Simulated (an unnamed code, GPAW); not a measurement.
## Ballistic transport through graphene, current along armchair, 2 cells wide; one C replaced by Si, cheap and dear

Aim: T(E), conductance and thermopower of graphene, current along armchair, 2 cells wide; one C replaced by Si, and what cheaper settings cost in accuracy.

Program: GPAW 26.7.0 and the unnamed code. Level of theory: unnamed-code plane waves; Landauer transmission by layers, zero bias; PAW set soft_1, in the first sound run; inputs show where later runs differ. Results are calculated unless marked as measured.

### 1. Starting point

The cell holds 64 atoms: 63 C and 1 Si. Cell: a = 4.920 Å, b = 12.000 Å, c = 34.087 Å, α = 90.0°, β = 90.0°, γ = 90.0°. Regions: left lead, 24 atoms (24 C); channel, 16 atoms (15 C and 1 Si); right lead, 24 atoms (24 C). Vacuum lies along b. The structure is stacked along c, and the current runs across the ab planes.

### 2. Plane-wave reference (PBE)

Plane waves give the reference curve, free of the bias of atom-centred orbitals.

Input file input.yaml:

```yaml
crystal:
  lattice:
    - [4.92, 0.0, 0.0]
    - [0.0, 12.0, 0.0]
    - [0.0, 0.0, 34.086759893]
  atoms:
    - { symbol: C, position: [0.0, 0.5, 0.01041875] }
    - { symbol: C, position: [0.5, 0.5, 0.01041875] }
    - { symbol: C, position: [0.0, 0.5, 0.05208125] }
    - { symbol: C, position: [0.5, 0.5, 0.05208125] }
    - { symbol: C, position: [0.25, 0.5, 0.07291875] }
    - { symbol: C, position: [0.75, 0.5, 0.07291875] }
    - { symbol: C, position: [0.25, 0.5, 0.11458125] }
    - { symbol: C, position: [0.75, 0.5, 0.11458125] }
    - { symbol: C, position: [0.0, 0.5, 0.13541875] }
    - { symbol: C, position: [0.5, 0.5, 0.13541875] }
    - { symbol: C, position: [0.0, 0.5, 0.17708125] }
    - { symbol: C, position: [0.5, 0.5, 0.17708125] }
    - { symbol: C, position: [0.25, 0.5, 0.19791875] }
    - { symbol: C, position: [0.75, 0.5, 0.19791875] }
    - { symbol: C, position: [0.25, 0.5, 0.23958125] }
    - { symbol: C, position: [0.75, 0.5, 0.23958125] }
    - { symbol: C, position: [0.0, 0.5, 0.26041875] }
    - { symbol: C, position: [0.5, 0.5, 0.26041875] }
    - { symbol: C, position: [0.0, 0.5, 0.30208125] }
    - { symbol: C, position: [0.5, 0.5, 0.30208125] }
    - { symbol: C, position: [0.25, 0.5, 0.32291875] }
    - { symbol: C, position: [0.75, 0.5, 0.32291875] }
    - { symbol: C, position: [0.25, 0.5, 0.36458125] }
    - { symbol: C, position: [0.75, 0.5, 0.36458125] }
    - { symbol: C, position: [0.0, 0.5, 0.38541875] }
    - { symbol: C, position: [0.5, 0.5, 0.38541875] }
    - { symbol: C, position: [0.0, 0.5, 0.42708125] }
    - { symbol: C, position: [0.5, 0.5, 0.42708125] }
    - { symbol: C, position: [0.25, 0.5, 0.44791875] }
    - { symbol: C, position: [0.75, 0.5, 0.44791875] }
    - { symbol: Si, position: [0.25, 0.5, 0.48958125] }
    - { symbol: C, position: [0.75, 0.5, 0.48958125] }
    - { symbol: C, position: [0.0, 0.5, 0.51041875] }
    - { symbol: C, position: [0.5, 0.5, 0.51041875] }
    - { symbol: C, position: [0.0, 0.5, 0.55208125] }
    - { symbol: C, position: [0.5, 0.5, 0.55208125] }
    - { symbol: C, position: [0.25, 0.5, 0.57291875] }
    - { symbol: C, position: [0.75, 0.5, 0.57291875] }
    - { symbol: C, position: [0.25, 0.5, 0.61458125] }
    - { symbol: C, position: [0.75, 0.5, 0.61458125] }
    - { symbol: C, position: [0.0, 0.5, 0.63541875] }
    - { symbol: C, position: [0.5, 0.5, 0.63541875] }
    - { symbol: C, position: [0.0, 0.5, 0.67708125] }
    - { symbol: C, position: [0.5, 0.5, 0.67708125] }
    - { symbol: C, position: [0.25, 0.5, 0.69791875] }
    - { symbol: C, position: [0.75, 0.5, 0.69791875] }
    - { symbol: C, position: [0.25, 0.5, 0.73958125] }
    - { symbol: C, position: [0.75, 0.5, 0.73958125] }
    - { symbol: C, position: [0.0, 0.5, 0.76041875] }
    - { symbol: C, position: [0.5, 0.5, 0.76041875] }
    - { symbol: C, position: [0.0, 0.5, 0.80208125] }
    - { symbol: C, position: [0.5, 0.5, 0.80208125] }
    - { symbol: C, position: [0.25, 0.5, 0.82291875] }
    - { symbol: C, position: [0.75, 0.5, 0.82291875] }
    - { symbol: C, position: [0.25, 0.5, 0.86458125] }
    - { symbol: C, position: [0.75, 0.5, 0.86458125] }
    - { symbol: C, position: [0.0, 0.5, 0.88541875] }
    - { symbol: C, position: [0.5, 0.5, 0.88541875] }
    - { symbol: C, position: [0.0, 0.5, 0.92708125] }
    - { symbol: C, position: [0.5, 0.5, 0.92708125] }
    - { symbol: C, position: [0.25, 0.5, 0.94791875] }
    - { symbol: C, position: [0.75, 0.5, 0.94791875] }
    - { symbol: C, position: [0.25, 0.5, 0.98958125] }
    - { symbol: C, position: [0.75, 0.5, 0.98958125] }
kpoints:
  mp_grid: { grid: [9, 1, 2] }
hamiltonian:
  xc: pbe
  pseudopotentials: { kind: paw, paw: { folder: soft_1 } }
scf:
  occupations: { method: fermi_dirac, width: 0.1 }
output:
  transmission: { leads: [[0, 8]], e_range: [-0.5, 0.5], de: 0.025, kmesh: [24, 1] }
  write_potential: true
  write_density: true
  volumetric_format: npy
  elf: true
```

Command:

```console
> dft run input.yaml --threads 4 --pin off --max-ram 12288MiB --backend cpu --events-out ev --progress --plain --runs-dir out
```

Numbers of over 12 decimals in the logs are rounded to 6 here.

The log of the run:

```text
Engine: dft, aarch64-unknown-linux-gnu
Pseudopotentials: kind: paw
Pseudopotential: C, paw, valence charge 4, recommended cutoff 420 eV (normal), soft_1/C.paw
Pseudopotential: Si, paw, valence charge 4, recommended cutoff 420 eV (normal), soft_1/Si.paw
Functional definition: PBE
  parameter kappa = 0.804
  parameter beta = 0.066725
  exchange = pbe_x(kappa = kappa, mu = beta*pi^2/3)
  correlation = pbe_c(beta = beta)
Crystal: 64 atoms, lattice volume = 2012.482 Å³
Basis set: ecut = 420 eV, 39313 PW (Γ)
Bands: 192, of which v1, the nominal top of the filled ones, is band 128 counted from 1 (127 counted from 0)
Symmetry: 4 space group operations
Space group: Pmm2 (ITA 25), of the structure as read, at distance tolerance 1.3e-4 Å
k-points: 10 of 18
Non-local potential: C, projectors of the file, l = 0: 2, l = 1: 2, l = 2: 1
Non-local potential: Si, projectors of the file, l = 0: 2, l = 1: 2, l = 2: 1
PAW form: soft (Blöchl's): semilocal exchange-correlation on the pseudo side does not see the compensation charge
PAW one-centre angular grid: C, 110 points (default); XC on 64 Gauss nodes
PAW one-centre angular grid: Si, 110 points (default); XC on 64 Gauss nodes
Initial density: superposition of atomic densities (neutral atoms: chi_scale 0, normalization atom)
Initial wavefunctions: pseudopotential atomic-orbital guess
Functional: x = pbe(κ = 0.804, μ = 0.219515), c = pbe(β = 0.066725)
SCF iter   1: F=—  HF=-16476.962708 eV  |F-HF|=—  |Δ(HF+E_count)|=         —  Δρ=7.33e-2  dr2=1.03e2  ethr=3.10e-3  ⟨swp⟩=10.4  Hψ=13059  notcnv=0  defer=234
preconditioner: auto → LDOS  [insulator: Δε(μ)=0.273 eV  Ē_g=16.143 eV  σ=0.100 eV  W_gap=0.59  n_scr=256 (ndim 8)  ℏωp=13.2 eV  f_vac=0.641  D(μ)=0.87/eV (n_scr^D=2)  ε∞_Penn≈1.7  β→1.0]
SCF iter   2: F=—  HF=-16451.287234 eV  |F-HF|=—  |Δ(HF+E_count)|=    2.57e1  Δρ=4.42e-2  dr2=6.21e1  ethr=3.10e-3  ⟨swp⟩=15.2  Hψ=11906  notcnv=0  defer=457
SCF iter   3: F=—  HF=-16433.775080 eV  |F-HF|=—  |Δ(HF+E_count)|=    1.75e1  Δρ=7.94e-3  dr2=1.81e0  ethr=3.10e-3  ⟨swp⟩=10.1  Hψ=7360  notcnv=0  defer=384
SCF iter   4: F=—  HF=-16433.524839 eV  |F-HF|=—  |Δ(HF+E_count)|=   2.50e-1  Δρ=4.23e-3  dr2=7.83e-1  ethr=7.07e-4  ⟨swp⟩=4.1  Hψ=3786  notcnv=0  defer=457
SCF iter   5: F=—  HF=-16433.334971 eV  |F-HF|=—  |Δ(HF+E_count)|=   1.90e-1  Δρ=1.13e-3  dr2=1.62e-2  ethr=3.06e-4  ⟨swp⟩=2.7  Hψ=2853  notcnv=0  defer=463
SCF iter   6: F=—  HF=-16433.338580 eV  |F-HF|=—  |Δ(HF+E_count)|=   3.61e-3  Δρ=3.10e-4  dr2=3.85e-3  ethr=6.34e-6  ⟨swp⟩=2.2  Hψ=2997  notcnv=0  defer=457
SCF iter   7: F=—  HF=-16433.338431 eV  |F-HF|=—  |Δ(HF+E_count)|=   1.49e-4  Δρ=1.04e-4  dr2=6.38e-4  ethr=1.51e-6  ⟨swp⟩=2.0  Hψ=2465  notcnv=0  defer=455
SCF iter   8: F=—  HF=-16433.338351 eV  |F-HF|=—  |Δ(HF+E_count)|=   7.94e-5  Δρ=4.52e-5  dr2=7.54e-5  ethr=2.49e-7  ⟨swp⟩=2.0  Hψ=2337  notcnv=0  defer=455
SCF iter   9: F=—  HF=-16433.339059 eV  |F-HF|=—  |Δ(HF+E_count)|=   7.08e-4  Δρ=1.25e-5  dr2=6.58e-6  ethr=2.94e-8  ⟨swp⟩=2.1  Hψ=2712  notcnv=0  defer=456
SCF iter  10: F=—  HF=-16433.339060 eV  |F-HF|=—  |Δ(HF+E_count)|=   3.87e-7  Δρ=5.25e-6  dr2=4.59e-7  ethr=2.57e-9  ⟨swp⟩=2.1  Hψ=2558  notcnv=0  defer=456
SCF iter  11: F=-16433.339060 eV  HF=-16433.339060 eV  |F-HF|=2.76e-8  |Δ(HF+E_count)|=   6.04e-7  Δρ=1.41e-6  dr2=1.99e-8  ethr=3.91e-11  ⟨swp⟩=39.0  Hψ=19563  notcnv=0
SCF 1 converged in 11 iterations: F = -16433.339060 eV  dr2 = 1.99e-8
  greatest PAW one-centre occupation: 0.863 electrons in one spin orbital (limit 2), on the Si atom at site 30 (counted from 0), in its partial waves of l = 0
transmission: 57 of 559 steps passed
transmission: 116 of 559 steps passed
[...]
transmission: 559 of 559 steps passed
WARN: The output density's exchange-correlation potential varies sharply where the density is thin. Do not read a vacuum level from v_tot or v_xc, or from such a field of the output density. On a cell that repeats whose density bears no net charge and no dipole along the vacuum's axis use v_es (v_loc + v_h of the components); under efield.dipole_correction with no amplitude use v_es + v_field, which holds any externa [...]
Second SCF, for the conductance: iteration 1, dr2 1.028e-4 eV
Second SCF, for the conductance: iteration 2, dr2 2.688e-4 eV
Second SCF, for the conductance: iteration 3, dr2 7.071e-7 eV
Second SCF, for the conductance: iteration 4, dr2 2.191e-7 eV
Second SCF, for the conductance: iteration 5, dr2 3.491e-8 eV
Second SCF, for the conductance: iteration 6, dr2 5.379e-9 eV
transmission: 57 of 559 steps passed
transmission: 116 of 559 steps passed
[...]
transmission: 559 of 559 steps passed
SCF converged after 11 iterations
Free energy (F): -16433.339060 eV
Harris-Foulkes:  -16433.339060 eV  (|F-HF|=2.76e-8)
Internal energy: -16433.305663 eV  (E = F + TS)
E sigma→0 (E₀):  -16433.322362 eV
Entropy (-TS):   -0.033397 eV (-0.522 meV/atom)
Fermi energy:    -0.991623 eV
--- Per-component energies (eV) ---
  E_band       = -2590.149576
  E_kinetic    = 5665.448273
  E_local      = -58178.613966  (includes V_loc(G=0)·N_el)
  E_nonlocal   = 1520.185305
  E_hartree    = 26306.138113
  E_xc         = -3028.996014
  E_vxc        = -3708.107615  (∫ρ·V_xc dr)
  E_paw        = -6823.620545  (= ΣΔE_a)
  E_vpaw       = -501.340319  (= ΣTr[D̂ρ^β])
  E_aug_tail   = 0.001081  (compensation charges beyond the density's cutoff)
  E_ewald      = 18106.152091
  E_smearing   = -0.033397  (= −TS)
  E_closure    = -0.000000  (closes the sum)
  Σ components = -16433.339060   (vs F -16433.339060, Δ=0.00e0)
--- Band table (eV; the first three rows and the last of 10) ---
  k-point 0: bands = [... 124 lower, -3.4249, -3.3882, -3.3829, -2.9428, 0.3793, 0.5059, 0.7271, 0.7576, ... 60 higher]
  k-point 1: bands = [... 124 lower, -3.4150, -3.3901, -3.3896, -2.9475, 0.3801, 0.5603, 0.7319, 0.7333, ... 60 higher]
  k-point 2: bands = [... 124 lower, -2.8983, -2.8243, -2.7962, -2.6138, 0.2942, 0.4895, 0.6193, 0.6259, ... 60 higher]
  k-point 9: bands = [... 124 lower, -2.5024, -2.4486, -1.9785, -1.8974, -0.1122, -0.0356, 0.3272, 0.3993, ... 60 higher]
--- Transmission ---
  basis      : 517 plane waves across, 43 finite elements along
  points     : 13, standing for a mesh of 24 x 1
  filling    : by a second SCF (6 iterations) under fermi_dirac of width 0.025852 eV on a mesh of 24 x 1 x 8, whose Fermi level is -0.991148 eV
  energies   : 41 from -0.500000 to 0.500000 eV about the Fermi level, 0.025000 eV apart; the leads are filled to 0.000000 eV, and channels, transmission and decay are at 0.000000 eV
  crystal 0  : C8, at the sites [0, 8], period 4.2608 Å, over 33.02 Å; its Hamiltonian steps by up to 4.6 meV
    offset         : up to 0.0000 Å between an atom of the period and one for which it stands
    filled         : 6.1 meV over the level at which it is neutral
    channels       : 8.333333e-2 a spin
    conductance    : 1.0600e13 S/m² at 300 K; may be off by some 0.0 % by where its bands' edges are placed, 246.9 % from the k-mesh, 0.0 % from the distance to neutral
    slowest decay  : 0.0466 /Å at (0.3750, 0.0000)
  junction   : crystal 0 to crystal 0, 0.71 to 30.54 Å
    transmission   : 6.916883e-2 a spin
    conductance    : 8.7933e12 S/m² at 300 K (1.7586e13 on every other point, 8.7867e12 on every other energy)
    error estimate : 0.1 % from the energy spacing and 0.0 % from band edges of the leads and from resonances (wavevectors taken as independent; lower de), 246.9 % from the k-mesh, 0.1 % from the steps of its leads' Hamiltonians or their offsets (lay more layers), 0.0 % from the distance to neutral
    resistance     : 1.9382e-2 Ω µm² beyond half of each lead's own
```

The job ended after 1.7 h (4 threads of Arm Neoverse V1, shared host; peak memory 11 GiB).

Reading the cycles: dr2 is the Hartree energy of the density residual (eV), the measure of convergence; HF is the Harris–Foulkes estimate of the energy, which meets the free energy F at convergence.

Numbers from this step:

* free energy: -16433.3391 eV
* smearing term TS: 0.03340 eV
* symmetry operations: 4
* lead level: 0 eV from the Fermi level
* transmission at the Fermi level (one spin): 0.06917
* open channels of the lead at the Fermi level (one spin): 0.08333
* step of the potential along the lead: 4.6 meV
* offset of the lead: 0 Å
* filling of the lead less its bulk value, in size: 6.1 meV
* slowest decay of the lead: 0.0466 Å⁻¹
* conductance: 0.06700 G₀

One spin. The transmission, zone mean by energy, zero at the Fermi level:

```tsv
energy (eV)	transmission, zone mean
-0.500	0.209
-0.450	0.208
-0.400	0.207
-0.350	0.204
-0.300	0.144
-0.250	0.0701
-0.225	0.0701
-0.175	0.0699
-0.125	0.0698
-0.075	0.0696
-0.025	0.0693
0.000	0.0692
0.025	0.0695
0.075	0.0693
0.125	0.0691
0.175	0.0690
0.225	0.0688
0.250	0.0687
0.300	0.184
0.350	0.199
0.400	0.200
0.450	0.200
0.500	0.200
```

One spin. Open channels, zone mean against energy, zero at the Fermi level:

```tsv
energy (eV)	open channels, zone mean
-0.500	0.25
-0.450	0.25
-0.400	0.25
-0.350	0.25
-0.300	0.167
-0.250	0.0833
-0.225	0.0833
-0.175	0.0833
-0.125	0.0833
-0.075	0.0833
-0.025	0.0833
0.000	0.0833
0.025	0.0833
0.075	0.0833
0.125	0.0833
0.175	0.0833
0.225	0.0833
0.250	0.0833
0.300	0.25
0.350	0.25
0.400	0.25
0.450	0.25
0.500	0.25
```

At 0.0000 eV from the Fermi level; k in fractions of b1, b2; points that symmetry leaves. k resolved, by row:

```tsv
spin	k1	k2	weight	t_junction_0	channels_crystal_0
-	0	0	0.04167	0	0
-	0.04167	0	0.08333	0	0
-	0.08333	0	0.08333	0	0
-	0.125	0	0.08333	0	0
-	0.1667	0	0.08333	0	0
-	0.2083	0	0.08333	0	0
-	0.25	0	0.08333	0	0
-	0.2917	0	0.08333	0	0
-	0.3333	0	0.08333	0.83	1
-	0.375	0	0.08333	0	0
-	0.4167	0	0.08333	0	0
-	0.4583	0	0.08333	0	0
-	0.5	0	0.04167	0	0
```

Crystal 0, spin -, k parallel (0, 0); distinct values, listed up to 1.5 1/Å. Table of Im kz of the slowest decaying states by energy, zero at the Fermi level:

```tsv
energy (eV)	decay 1 (Å⁻¹)	decay 2 (Å⁻¹)	decay 3 (Å⁻¹)	decay 4 (Å⁻¹)
-0.500	0.222	0.424	0.484	0.484
-0.450	0.222	0.427	0.483	0.483
-0.425	0.222	0.429	0.482	0.482
-0.375	0.222	0.432	0.480	0.480
-0.350	0.222	0.433	0.479	0.479
-0.300	0.222	0.436	0.477	0.477
-0.250	0.221	0.439	0.475	0.475
-0.225	0.221	0.441	0.474	0.474
-0.175	0.220	0.443	0.471	0.471
-0.150	0.220	0.445	0.470	0.470
-0.100	0.219	0.448	0.467	0.467
-0.050	0.218	0.450	0.463	0.463
-0.025	0.217	0.452	0.462	0.462
0.000	0.217	0.453	0.460	0.460
0.025	0.216	0.454	0.458	0.458
0.050	0.216	0.456	0.456	0.456
0.100	0.214	0.452	0.452	0.458
0.150	0.213	0.448	0.448	0.461
0.175	0.212	0.446	0.446	0.462
0.225	0.210	0.442	0.442	0.464
0.250	0.209	0.439	0.439	0.466
0.300	0.207	0.435	0.435	0.468
0.350	0.205	0.430	0.430	0.470
0.375	0.204	0.427	0.427	0.471
0.425	0.201	0.421	0.421	0.474
0.450	0.200	0.419	0.419	0.475
0.500	0.198	0.413	0.413	0.477
```

The electrostatic potential energy of an electron (with the applied field's), less the Fermi level, planar mean oscillates, so the rows of the table below give means over windows of 2.13 Å about each position, cut where the curve ends. Its first 14 maxima inside the range that stand out by 2 % of the span (Å: eV): 1.0: 2.96, 3.1: 2.95, 5.3: 2.95, 7.4: 2.95, 9.5: 2.94, 11.6: 2.94, 13.8: 2.93, 15.9: 2.46, 18.2: 2.82, 20.3: 2.90, 22.4: 2.93, 24.6: 2.94, 26.7: 2.95, 28.7: 2.95. Its first 14 minima: 2.1: 0.508, 4.3: 0.507, 6.4: 0.504, 8.5: 0.501, 10.7: 0.496, 12.8: 0.489, 14.9: 0.463, 17.0: -0.0685, 19.2: 0.409, 21.3: 0.465, 23.4: 0.489, 25.6: 0.501, 27.7: 0.506, 29.8: 0.509.

Table of electrostatic potential energy of an electron (with the applied field's), less the Fermi level, planar mean by z; means over each step:

```tsv
z (Å)	electrostatic potential energy of an electron (with the applied field's), less the Fermi level, planar mean (eV)
1.06	1.53
3.19	1.52
5.32	1.52
7.46	1.52
9.58	1.52
11.71	1.51
13.84	1.50
15.97	1.14
18.11	1.30
20.23	1.46
22.36	1.50
24.50	1.51
26.62	1.52
28.75	1.53
30.89	1.53
33.02	1.59
```

The valence density, planar mean oscillates, so the rows of the table below give means over windows of 2.13 Å about each position, cut where the curve ends. Its first 14 maxima inside the range that stand out by 2 % of the span (Å: e/Å³): 2.1: 0.183, 4.3: 0.183, 6.4: 0.183, 8.5: 0.183, 10.7: 0.183, 12.8: 0.183, 14.9: 0.183, 17.2: 0.179, 19.2: 0.183, 21.3: 0.183, 23.4: 0.183, 25.6: 0.183, 27.7: 0.183, 29.8: 0.183. Its first 14 minima: 1.1: 0.0865, 3.3: 0.0864, 5.4: 0.0864, 7.5: 0.0864, 9.7: 0.0864, 11.8: 0.0864, 13.9: 0.0865, 16.2: 0.0836, 18.2: 0.0875, 20.3: 0.0865, 22.4: 0.0865, 24.6: 0.0865, 26.7: 0.0865, 28.8: 0.0865.

The valence density, planar mean by z; means over each step:

```tsv
z (Å)	valence density, planar mean (e/Å³)
1.06	0.127
3.19	0.127
5.32	0.127
7.46	0.127
9.58	0.127
11.71	0.127
13.84	0.127
15.97	0.124
18.11	0.131
20.23	0.127
22.36	0.127
24.50	0.127
26.62	0.127
28.75	0.127
30.89	0.127
33.02	0.124
```

Electrostatic potential energy in the ca plane at fractional y = 0.500, with atoms of C and Si within 0.2 Å of it. With pseudopotentials it is smooth inside the atoms' cores, unlike the true potential.

Ten even steps from '0' (-67 eV) to '9' (-2 eV), each cell a mean:
```
85126413799984137314899973156215899962265226
55679876568755689865578656789765588656798765
01699983026302799972036204899961045115999951
02699983026303799972036204899961055115999951
55679866568755689865578656689765588656788765
85126413799984137314899973156215899962265226
84015302799982026203899962035104899950054015
76458645789875468545788654468546799864477446
23799985247524799974256554799973267336899863
01699983016202799972024685699961045004999940
23799985247524799974256554799973267336899863
86458645789975468545788654468546899864477446
83015301799972026202899961035104899950044005
```
Columns run along c (16.0 Å, from fractional 0.23 to 0.70 of the cell; values clipped at the 3rd and 97th percentile), rows up along a (4.9 Å). Atoms in or near the plane, at fractional coordinates: C at (0.24, 0.25), C at (0.24, 0.75), C at (0.26, 0.00), C at (0.26, 0.50), C at (0.30, 0.00), C at (0.30, 0.50), C at (0.32, 0.25), C at (0.32, 0.75), C at (0.36, 0.25), C at (0.36, 0.75), C at (0.39, 0.00), C at (0.39, 0.50), C at (0.43, 0.00), C at (0.43, 0.50) and more.

ELF in the ca plane at fractional y = 0.500, with atoms of C and Si within 0.2 Å of it. It is the smooth field of the valence electrons, not physical close to the nuclei.

Ten even steps from '0' (0.05) to '9' (0.92), each cell a mean:
```
67448736730277359537620375279447611475388358
69954479856579854589756589754699656699644699
14630155149615620264169416510363188226400462
14630156249615620265169426610364188336400463
69854479855579854589755589755699655689644699
67448726731266359537621375278447611475388357
45139703620154059504510374169315400362188126
79757669843489657579753389766579633698566589
47842278558658731487478247742487477468522586
02520054049603510263079432210252089215300351
47842278558658731487478247742487477468522586
79757669853489657679753389766579733698566589
45039703520154059504510374069305400351198116
```
Columns run along c (16.0 Å, from fractional 0.23 to 0.70 of the cell), rows up along a (4.9 Å). Atoms in or near the plane, at fractional coordinates: C at (0.24, 0.25), C at (0.24, 0.75), C at (0.26, 0.00), C at (0.26, 0.50), C at (0.30, 0.00), C at (0.30, 0.50), C at (0.32, 0.25), C at (0.32, 0.75), C at (0.36, 0.25), C at (0.36, 0.75), C at (0.39, 0.00), C at (0.39, 0.50), C at (0.43, 0.00), C at (0.43, 0.50) and more.

Valence density in the ca plane at fractional y = 0.500, with atoms of C and Si within 0.2 Å of it. It is the smooth field of the valence electrons, not physical close to the nuclei.

Ten even steps from '0' (0.2 e/Å³) to '9' (2.6 e/Å³), each cell a mean:
```
26765667410036665676300147665676200157655675
57631247632357521257532367421367522476311367
66410026666666300036666666200146666665100156
67410026666666300036666666200147666665100157
57631247632357521257532367421367422466322367
26765667410036665666300147665676200157655675
25667766300026677766200148777665200146677664
36743467521147643467421148743476311267533576
67510136754567410147763113310257644576200267
66410025677766300036795100100146677665100156
67510136754567410147763113310257644576200267
36743467521147643467421148743476311267533576
25677766300026677766200148777665100146677664
```
Columns run along c (16.0 Å, from fractional 0.23 to 0.70 of the cell), rows up along a (4.9 Å). Atoms in or near the plane, at fractional coordinates: C at (0.24, 0.25), C at (0.24, 0.75), C at (0.26, 0.00), C at (0.26, 0.50), C at (0.30, 0.00), C at (0.30, 0.50), C at (0.32, 0.25), C at (0.32, 0.75), C at (0.36, 0.25), C at (0.36, 0.75), C at (0.39, 0.00), C at (0.39, 0.50), C at (0.43, 0.00), C at (0.43, 0.50) and more.

The largest of the program's own error estimates on the conductance is 247 %. T at the Fermi level is 0.0692 of 0.0833 open channels a spin.

[end of part 1 of 2]

[Logs are printed without paths, hosts, clocks, repeated set-up lines and the standing remarks that a program may print on its own settings, such as how far it seeks lower states.]

[Hosts, paths, dates, database ids (printed as entryN), source tags and the programs' standing remarks are cut or masked in the printed files.]
